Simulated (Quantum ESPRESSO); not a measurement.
# MgS (Niningerite): modes at Γ and the response to a field, part 2 of 4

Aim: the zone-centre modes of MgS (Niningerite).

Quantum ESPRESSO 7.5; DFT LDA, scalar-relativistic, plane waves, GBRV ultrasoft pseudopotentials.

So far. Step 2 (A first look): A gap of 2.6 eV opens on this mesh, so the crystal is taken as an insulator; the start stands at -3.2 GPa. Step 4 (Ground state): The cell stands at 0.036 GPa, close enough for phonons.

### 5. Linear response at Γ

At q = 0 one unit cell holds all displacements; symmetry groups them into irreducible representations that are solved one by one. The response to a field gives ε∞ and the Born charges, which polar modes need.

Contents of ph.in:

```
phonons
 &inputph
    prefix='x',
    outdir='./tmp',
    fildyn='g.dyn',
    tr2_ph=1.0d-18,
    epsil=.true.,
 /
0.000000000000 0.000000000000 0.000000000000
```

Command:

```
> OMP_NUM_THREADS=1 mpirun -n 4 ph.x -nk 4 -in ph.in > ph.out
```

What it wrote:

```text
[banners, grids, parts of the stress and lines that vanish by symmetry left out]
[banner, memory and clock lines left out]
Program PHONON v.7.5

     ./tmp/x.save/

     IMPORTANT: XC functional enforced from input :
     Exchange-correlation= PZ
                           (   1   1   0   0   0   0   0)
     Any further DFT definition will be discarded
     Please, verify this is what you really want

     G-vector sticks info

     Reading collected, re-writing distributed wavefunctions in ./tmp/

     Number and degeneracy of irreps per q-point
       N         xq(1)         xq(2)         xq(3)   N irreps
       1   0.000000000   0.000000000   0.000000000       2
        3   3

     Calculation of q =    0.0000000   0.0000000   0.0000000

     phonons

     bravais-lattice index     =            0
     lattice parameter (alat)  =       6.8523  a.u.
     unit-cell volume          =     227.5106 (a.u.)^3
     number of atoms/cell      =            2
     number of atomic types    =            2
     kinetic-energy cut-off    =      55.0000  Ry
     charge density cut-off    =     440.0000  Ry
     convergence threshold     =      1.0E-18
     beta                      =       0.7000
     number of iterations used =            4
     Exchange-correlation= PZ
                           (   1   1   0   0   0   0   0)

     celldm(1)=    6.85234  celldm(2)=    0.00000  celldm(3)=    0.00000
     celldm(4)=    0.00000  celldm(5)=    0.00000  celldm(6)=    0.00000

     crystal axes: (cart. coord. in units of alat)
               a(1) = ( -0.7071  0.0000  0.7071 )
               a(2) = (  0.0000  0.7071  0.7071 )
               a(3) = ( -0.7071  0.7071  0.0000 )

     reciprocal axes: (cart. coord. in units 2 pi/alat)
               b(1) = ( -0.7071 -0.7071  0.7071 )
               b(2) = (  0.7071  0.7071  0.7071 )
               b(3) = ( -0.7071  0.7071 -0.7071 )

     Atoms inside the unit cell:

     Cartesian axes

     site n.  atom      mass           positions (alat units)
        1  Mg     24.3050   tau(    1) = (    0.00000    0.00000    0.00000  )
        2  S      32.0600   tau(    2) = (   -0.70711    0.70711    0.70711  )

     Computing dynamical matrix for
                    q = (   0.0000000   0.0000000   0.0000000 )

     49 Sym.Ops. (with q -> -q+G )

     G cutoff =  523.3241  (  35557 G-vectors)     FFT grid: ( 45, 45, 45)
     G cutoff =  261.6620  (  12507 G-vectors)  smooth grid: ( 36, 36, 36)
     number of k points=    29
                       cart. coord. in units 2pi/alat
        k(    1) = (   0.0000000   0.0000000   0.0000000), wk =   0.0039062
        k(    2) = (  -0.0883883   0.0883883  -0.0883883), wk =   0.0312500
        k(    3) = (  -0.1767767   0.1767767  -0.1767767), wk =   0.0312500
        [... further k-points left out ...]

     PseudoPot. # 1 for Mg read from file:
     ./pseudo/Mg.upf
     Pseudo is Ultrasoft, Zval = 10.0
     Using radial grid of  821 points,  7 beta functions with:
                l(1) =   0
                l(2) =   0
                l(3) =   0
                l(4) =   1
                l(5) =   1
                l(6) =   2
                l(7) =   2
     Q(r) pseudized with  8 coefficients,  rinner =    1.200   1.200   1.200
                                                       1.200   1.200

     PseudoPot. # 2 for S  read from file:
     ./pseudo/S.upf
     Pseudo is Ultrasoft + core correction, Zval =  6.0
     Using radial grid of  907 points,  6 beta functions with:
                l(1) =   0
                l(2) =   0
                l(3) =   1
                l(4) =   1
                l(5) =   2
                l(6) =   2
     Q(r) pseudized with  8 coefficients,  rinner =    1.300   1.300   1.300
                                                       1.300   1.300

     Mode symmetry, O_h (m-3m)  point group:

     Electric field:
     Dielectric constant
     Born effective charges as d Force / d E

     Atomic displacements:
     There are    2 irreducible representations

     Representation     1      3 modes -  To be done

     Representation     2      3 modes -  To be done

     Alpha used in Ewald sum =   2.8000

     Electric Fields Calculation

      iter #   1   av.it.:   6.7
      thresh= 1.000E-02 alpha_mix =  0.700 |ddv_scf|^2 =  1.740E-07

      iter #   2   av.it.:  13.7
      thresh= 4.172E-05 alpha_mix =  0.700 |ddv_scf|^2 =  1.768E-08

      iter #   3   av.it.:  12.7
      thresh= 1.330E-05 alpha_mix =  0.700 |ddv_scf|^2 =  5.628E-11

      iter #   4   av.it.:  14.1
      thresh= 7.502E-07 alpha_mix =  0.700 |ddv_scf|^2 =  4.706E-13

      iter #   5   av.it.:  13.2
      thresh= 6.860E-08 alpha_mix =  0.700 |ddv_scf|^2 =  8.562E-15

      iter #   6   av.it.:  14.1
      thresh= 9.253E-09 alpha_mix =  0.700 |ddv_scf|^2 =  1.101E-17

      iter #   7   av.it.:  15.0
      thresh= 3.319E-10 alpha_mix =  0.700 |ddv_scf|^2 =  2.299E-19

     End of electric fields calculation

          Dielectric constant in cartesian axis

          (       5.646132027       0.000000000       0.000000000 )
          (       0.000000000       5.646132027      -0.000000000 )
          (       0.000000000       0.000000000       5.646132027 )

          Effective charges (d Force / dE) in cartesian axis without acoustic sum rule applied (asr)

           atom    1  Mg    Mean Z*:        2.29813
      Ex  (        2.29813       -0.00000       -0.00000 )
      Ey  (       -0.00000        2.29813        0.00000 )
      Ez  (       -0.00000        0.00000        2.29813 )
           atom    2  S     Mean Z*:       -2.30889
      Ex  (       -2.30889        0.00000       -0.00000 )
      Ey  (       -0.00000       -2.30889       -0.00000 )
      Ez  (       -0.00000       -0.00000       -2.30889 )

          Effective charges Sum: Mean:       -0.01075
             -0.01075       -0.00000       -0.00000
              0.00000       -0.01075       -0.00000
             -0.00000       -0.00000       -0.01075

          Effective charges (d Force / dE) in cartesian axis with asr applied:
           atom    1  Mg    Mean Z*:        2.30351
      E*x (        2.30351       -0.00000        0.00000 )
      E*y (        0.00000        2.30351        0.00000 )
      E*z (        0.00000        0.00000        2.30351 )
           atom    2  S     Mean Z*:       -2.30351
      E*x (       -2.30351        0.00000       -0.00000 )
      E*y (       -0.00000       -2.30351       -0.00000 )
      E*z (       -0.00000       -0.00000       -2.30351 )

     Representation #   1 modes #   1   2   3

     Self-consistent Calculation

      iter #   1   av.it.:   6.6
      thresh= 1.000E-02 alpha_mix =  0.700 |ddv_scf|^2 =  1.172E-07

      iter #   2   av.it.:  14.5
      thresh= 3.423E-05 alpha_mix =  0.700 |ddv_scf|^2 =  1.145E-08

      iter #   3   av.it.:  13.3
      thresh= 1.070E-05 alpha_mix =  0.700 |ddv_scf|^2 =  1.683E-10

      iter #   4   av.it.:  13.8
      thresh= 1.297E-06 alpha_mix =  0.700 |ddv_scf|^2 =  3.074E-13

      iter #   5   av.it.:  15.2
      thresh= 5.545E-08 alpha_mix =  0.700 |ddv_scf|^2 =  6.521E-15

      iter #   6   av.it.:  14.7
      thresh= 8.075E-09 alpha_mix =  0.700 |ddv_scf|^2 =  6.105E-18

      iter #   7   av.it.:  16.1
      thresh= 2.471E-10 alpha_mix =  0.700 |ddv_scf|^2 =  2.250E-19

     End of self-consistent calculation

     Convergence has been achieved

     Representation #   2 modes #   4   5   6

     Self-consistent Calculation

      iter #   1   av.it.:   8.0
      thresh= 1.000E-02 alpha_mix =  0.700 |ddv_scf|^2 =  1.825E-06

      iter #   2   av.it.:  14.0
      thresh= 1.351E-04 alpha_mix =  0.700 |ddv_scf|^2 =  3.404E-08

      iter #   3   av.it.:  15.0
      thresh= 1.845E-05 alpha_mix =  0.700 |ddv_scf|^2 =  2.526E-09

      iter #   4   av.it.:  14.5
      thresh= 5.026E-06 alpha_mix =  0.700 |ddv_scf|^2 =  2.431E-11

      iter #   5   av.it.:  15.4
      thresh= 4.931E-07 alpha_mix =  0.700 |ddv_scf|^2 =  7.321E-14

      iter #   6   av.it.:  14.3
      thresh= 2.706E-08 alpha_mix =  0.700 |ddv_scf|^2 =  8.085E-17

      iter #   7   av.it.:  14.8
      thresh= 8.991E-10 alpha_mix =  0.700 |ddv_scf|^2 =  2.565E-18

      iter #   8   av.it.:  15.3
      thresh= 1.602E-10 alpha_mix =  0.700 |ddv_scf|^2 =  3.561E-21

     End of self-consistent calculation

     Convergence has been achieved

     Number of q in the star =    1
     List of q in the star:
          1   0.000000000   0.000000000   0.000000000

          Dielectric constant in cartesian axis

          (       5.646132027       0.000000000       0.000000000 )
          (       0.000000000       5.646132027      -0.000000000 )
          (       0.000000000       0.000000000       5.646132027 )

          Effective charges (d Force / dE) in cartesian axis without acoustic sum rule applied (asr)

           atom    1  Mg    Mean Z*:        2.29813
      Ex  (        2.29813       -0.00000       -0.00000 )
      Ey  (       -0.00000        2.29813        0.00000 )
      Ez  (       -0.00000        0.00000        2.29813 )
           atom    2  S     Mean Z*:       -2.30889
      Ex  (       -2.30889        0.00000       -0.00000 )
      Ey  (       -0.00000       -2.30889       -0.00000 )
      Ez  (       -0.00000       -0.00000       -2.30889 )

          Effective charges Sum: Mean:       -0.01075
             -0.01075       -0.00000       -0.00000
              0.00000       -0.01075       -0.00000
             -0.00000       -0.00000       -0.01075

          Effective charges (d Force / dE) in cartesian axis with asr applied:
           atom    1  Mg    Mean Z*:        2.30351
      E*x (        2.30351       -0.00000        0.00000 )
      E*y (        0.00000        2.30351        0.00000 )
      E*z (        0.00000        0.00000        2.30351 )
           atom    2  S     Mean Z*:       -2.30351
      E*x (       -2.30351        0.00000       -0.00000 )
      E*y (       -0.00000       -2.30351       -0.00000 )
      E*z (       -0.00000       -0.00000       -2.30351 )

     Diagonalizing the dynamical matrix

     q = (    0.000000000   0.000000000   0.000000000 )

 **************************************************************************
     freq (    1) =      -0.353278 [THz] =     -11.784100 [cm-1]
     freq (    2) =      -0.353278 [THz] =     -11.784100 [cm-1]
     freq (    3) =      -0.353278 [THz] =     -11.784100 [cm-1]
     freq (    4) =       7.562535 [THz] =     252.259006 [cm-1]
     freq (    5) =       7.562535 [THz] =     252.259006 [cm-1]
     freq (    6) =       7.562535 [THz] =     252.259006 [cm-1]
 **************************************************************************

     Mode symmetry, O_h (m-3m)  point group:

     freq (   1-   3) =        -11.8  [cm-1]   --> T_1u G_15  G_4- I
     freq (   4-   6) =        252.3  [cm-1]   --> T_1u G_15  G_4- I
```

The job ended after 72 s (4 MPI ranks of Arm Neoverse V2, shared host).

Numbers from this step:

| Item | Value |
| --- | --- |
| miss of the charge sum rule | 0.01076 e |
| largest acoustic frequency at the zone centre before the sum rule | -11.78 cm⁻¹ |
| highest optical zone-centre mode (no LO-TO term) | 252.3 cm⁻¹ |
| lowest optical zone-centre mode | 252.3 cm⁻¹ |
| mean high-frequency dielectric constant | 5.646 |
| largest Born charge in size (third of the trace) | 2.309 e |

Born charge (rows field, columns displacement), before the sum rule (e), principal values of the symmetric part by kind of site:

```tsv
atom	atoms with these values	low	middle	high	mean
Mg1	1	2.30	2.30	2.30	2.30
S2	1	-2.31	-2.31	-2.31	-2.31
```

In full for Mg1:

```
2.30 0.00 0.00
0.00 2.30 0.00
0.00 0.00 2.30
```

High-frequency dielectric tensor:

```
5.65 0.00 0.00
0.00 5.65 0.00
0.00 0.00 5.65
```

The acoustic modes at Γ come out as far as 11.8 cm⁻¹ from zero, where they should vanish, a sizeable error of basis and grid; the Born charges miss their sum rule by 0.011 e, which is good.

### 6. Modes with the sum rule

A rigid shift of the crystal must cost nothing, but grids and finite bases break this; the acoustic sum rule is imposed before the matrix is diagonalised again. With Born charges the intensities follow, and the static dielectric tensor.

Contents of dynmat.in:

```
 &input
    fildyn='g.dyn',
    asr='simple',
    fileig='dynmat.eig',
    lperm=.true.,
 /
```

Command:

```
> dynmat.x -in dynmat.in > dynmat.out
```

What it wrote:

```text
[banner, memory and clock lines left out]
Program DYNMAT v.7.5

     Reading Dynamical Matrix from file g.dyn
     ...Force constants read
     ...epsilon and Z* read
     A direction for q was not specified:TO-LO splitting will be absent

     Polarizability (A^3 units)
     multiply by 0.392355 for Clausius-Mossotti correction
        12.464842    0.000000    0.000000
         0.000000   12.464842    0.000000
         0.000000   -0.000000   12.464842

     IR activities are in (D/A)^2/amu units

# mode   [cm-1]    [THz]      IR
    1     -0.00   -0.0000    0.0000
    2     -0.00   -0.0000    0.0000
    3      0.00    0.0000    0.0000
    4    252.60    7.5728    8.8552
    5    252.60    7.5728    8.8552
    6    252.60    7.5728    8.8552

Electronic dielectric permittivity tensor (relative, adimensional)
         5.646132    0.000000    0.000000
         0.000000    5.646132    0.000000
         0.000000   -0.000000    5.646132

 ... with zone-center polar mode contributions
        14.425719   -0.000000    0.000000
        -0.000000   14.425719    0.000000
         0.000000    0.000000   14.425719
```

The job ended after 0.47 s (1 thread).

This step gave:

```yaml
highest_optical_zone_centre_mode_no_lo_to_term: 252.6 cm⁻¹
lowest_optical_zone_centre_mode: 252.6 cm⁻¹
mean_static_dielectric_constant: 14.43
```

Unit eigenvectors of the mass-weighted matrix after the sum rule; no LO-TO term. Modes at Γ, with each element's share of the kinetic energy:

```tsv
mode	frequency (cm⁻¹)	symmetry	Mg %	S %
1	0.0	acoustic	43	57
2	0.0	acoustic	43	57
3	0.0	acoustic	43	57
4	252.6	T1u	57	43
5	252.6	T1u	57	43
6	252.6	T1u	57	43
```

Displacements in mode 4 (252.6 cm⁻¹), the largest set to 1:
```
Mg1  0.00  0.00  1.00
S2   0.00  0.00 -0.76
```

Degenerate modes summed, no LO-TO term. Lines of the infrared spectrum (strongest = 100):

```tsv
position (cm⁻¹)	lines merged	label	IR intensity, relative
253	3	T1u	100
```

Static dielectric tensor (ions relaxed, fixed cell):

```
14.43  0.00  0.00
 0.00 14.43  0.00
 0.00  0.00 14.43
```

The rule also moves an optical mode by 0.3 cm⁻¹.

### 7. Modes along a direction of q (1 0 0)

A longitudinal polar mode sets up a macroscopic field that stiffens it; the term hangs on the direction from which q goes to zero.

Contents of dynmat.in:

```
 &input
    fildyn='g.dyn',
    asr='simple',
    fileig='dynmat.eig',
    q(1)=1.0,
    q(2)=0.0,
    q(3)=0.0,
 /
```

Command:

```
> dynmat.x -in dynmat.in > dynmat.out
```

What it wrote:

```text
[banner, memory and clock lines left out]
Program DYNMAT v.7.5

     Reading Dynamical Matrix from file g.dyn
     ...Force constants read
     ...epsilon and Z* read

     Polarizability (A^3 units)
     multiply by 0.392355 for Clausius-Mossotti correction
        12.464842    0.000000    0.000000
         0.000000   12.464842    0.000000
         0.000000   -0.000000   12.464842

     IR activities are in (D/A)^2/amu units

# mode   [cm-1]    [THz]      IR
    1     -0.00   -0.0000    0.0000
    2     -0.00   -0.0000    0.0000
    3      0.00    0.0000    0.0000
    4    252.60    7.5728    8.8552
    5    252.60    7.5728    8.8552
    6    403.77   12.1046    8.8552
```

It took 0.47 s on 1 thread.

Numbers from this step:

```yaml
highest_mode_moved_by_the_lo_to_term: 403.8 cm⁻¹
```

Zone-centre frequencies as printed; negative means imaginary. Modes:

```tsv
mode	frequency (cm⁻¹)
1	0
2	0
3	0
4	252.6
5	252.6
6	403.8
```

The field moves one mode, from 253 to 404 cm⁻¹; the others stay.

### 8. Ground state, volume × 0.94

Bonds stiffen under compression, so frequencies follow the volume; the atoms are not relaxed anew.

Contents of scf.in:

```
 &control
    calculation='scf',
    prefix='x',
    outdir='./tmp',
    pseudo_dir='./pseudo',
    tprnfor=.true.,
    tstress=.true.,
 /
 &system
    ibrav=0,
    nat=2,
    ntyp=2,
    ecutwfc=55.0,
    ecutrho=440.0,
    occupations='fixed',
    nbnd=10,
 /
 &electrons
    conv_thr=1.0d-12,
    mixing_beta=0.7,
    electron_maxstep=100,
 /
ATOMIC_SPECIES
 Mg     24.3050  Mg.upf
 S      32.0600  S.upf
CELL_PARAMETERS angstrom
    -2.511699336    0.000000000    2.511699336
     0.000000000    2.511699336    2.511699336
    -2.511699336    2.511699336    0.000000000
ATOMIC_POSITIONS crystal
 Mg     0.000000000   0.000000000   0.000000000
 S      0.500000000   0.500000000   0.500000000
K_POINTS automatic
 8 8 8 0 0 0
```

Command:

```
> OMP_NUM_THREADS=1 mpirun -n 4 pw.x -nk 4 -in scf.in > scf.out
```

What it wrote:

```text
[banners, grids, parts of the stress and lines that vanish by symmetry left out]
[banner, memory and clock lines left out]
Program PWSCF v.7.5

[...]
kinetic-energy cutoff     =      55.0000  Ry
     charge density cutoff     =     440.0000  Ry
     scf convergence threshold =      1.0E-12
[...]
Exchange-correlation=  SLA  PZ   NOGX NOGC
                           (   1   1   0   0   0   0   0)
[...]
48 Sym. Ops., with inversion, found
[...]
number of k points=    29
[...]
End of self-consistent calculation
[...]
highest occupied, lowest unoccupied level (ev):     7.3088   10.0829
!    total energy              =    -149.37370639 Ry
[...]
convergence has been achieved in  11 iterations
[...]
atom    1 type  1   force =    -0.00000000   -0.00000000   -0.00000000
     atom    2 type  2   force =    -0.00000000   -0.00000000   -0.00000000
     Total force =     0.000000     Total SCF correction =     0.000000
[...]
total   stress  (Ry/bohr**3)                   (kbar)     P=       58.95
[...]
XML data file, charge density, pseudopotentials, collected wavefunctions
```

It took 4 s on 4 MPI ranks; 16 s of CPU time.

This step gave:

```
volume per atom   : 15.85 Å³
pressure          : 5.895 GPa
gap on the k-mesh : 2.774 eV
```

(Part 2 of 4 ends here.)

[Host names and launcher messages were left out of these logs when they were recorded.]

[Logs are printed without paths, hosts, clocks, repeated set-up lines and the standing remarks that a program may print on its own settings, such as how far it seeks lower states.]

[Hosts, paths, dates, database ids (printed as entryN), source tags and the programs' standing remarks are cut or masked in the printed files.]
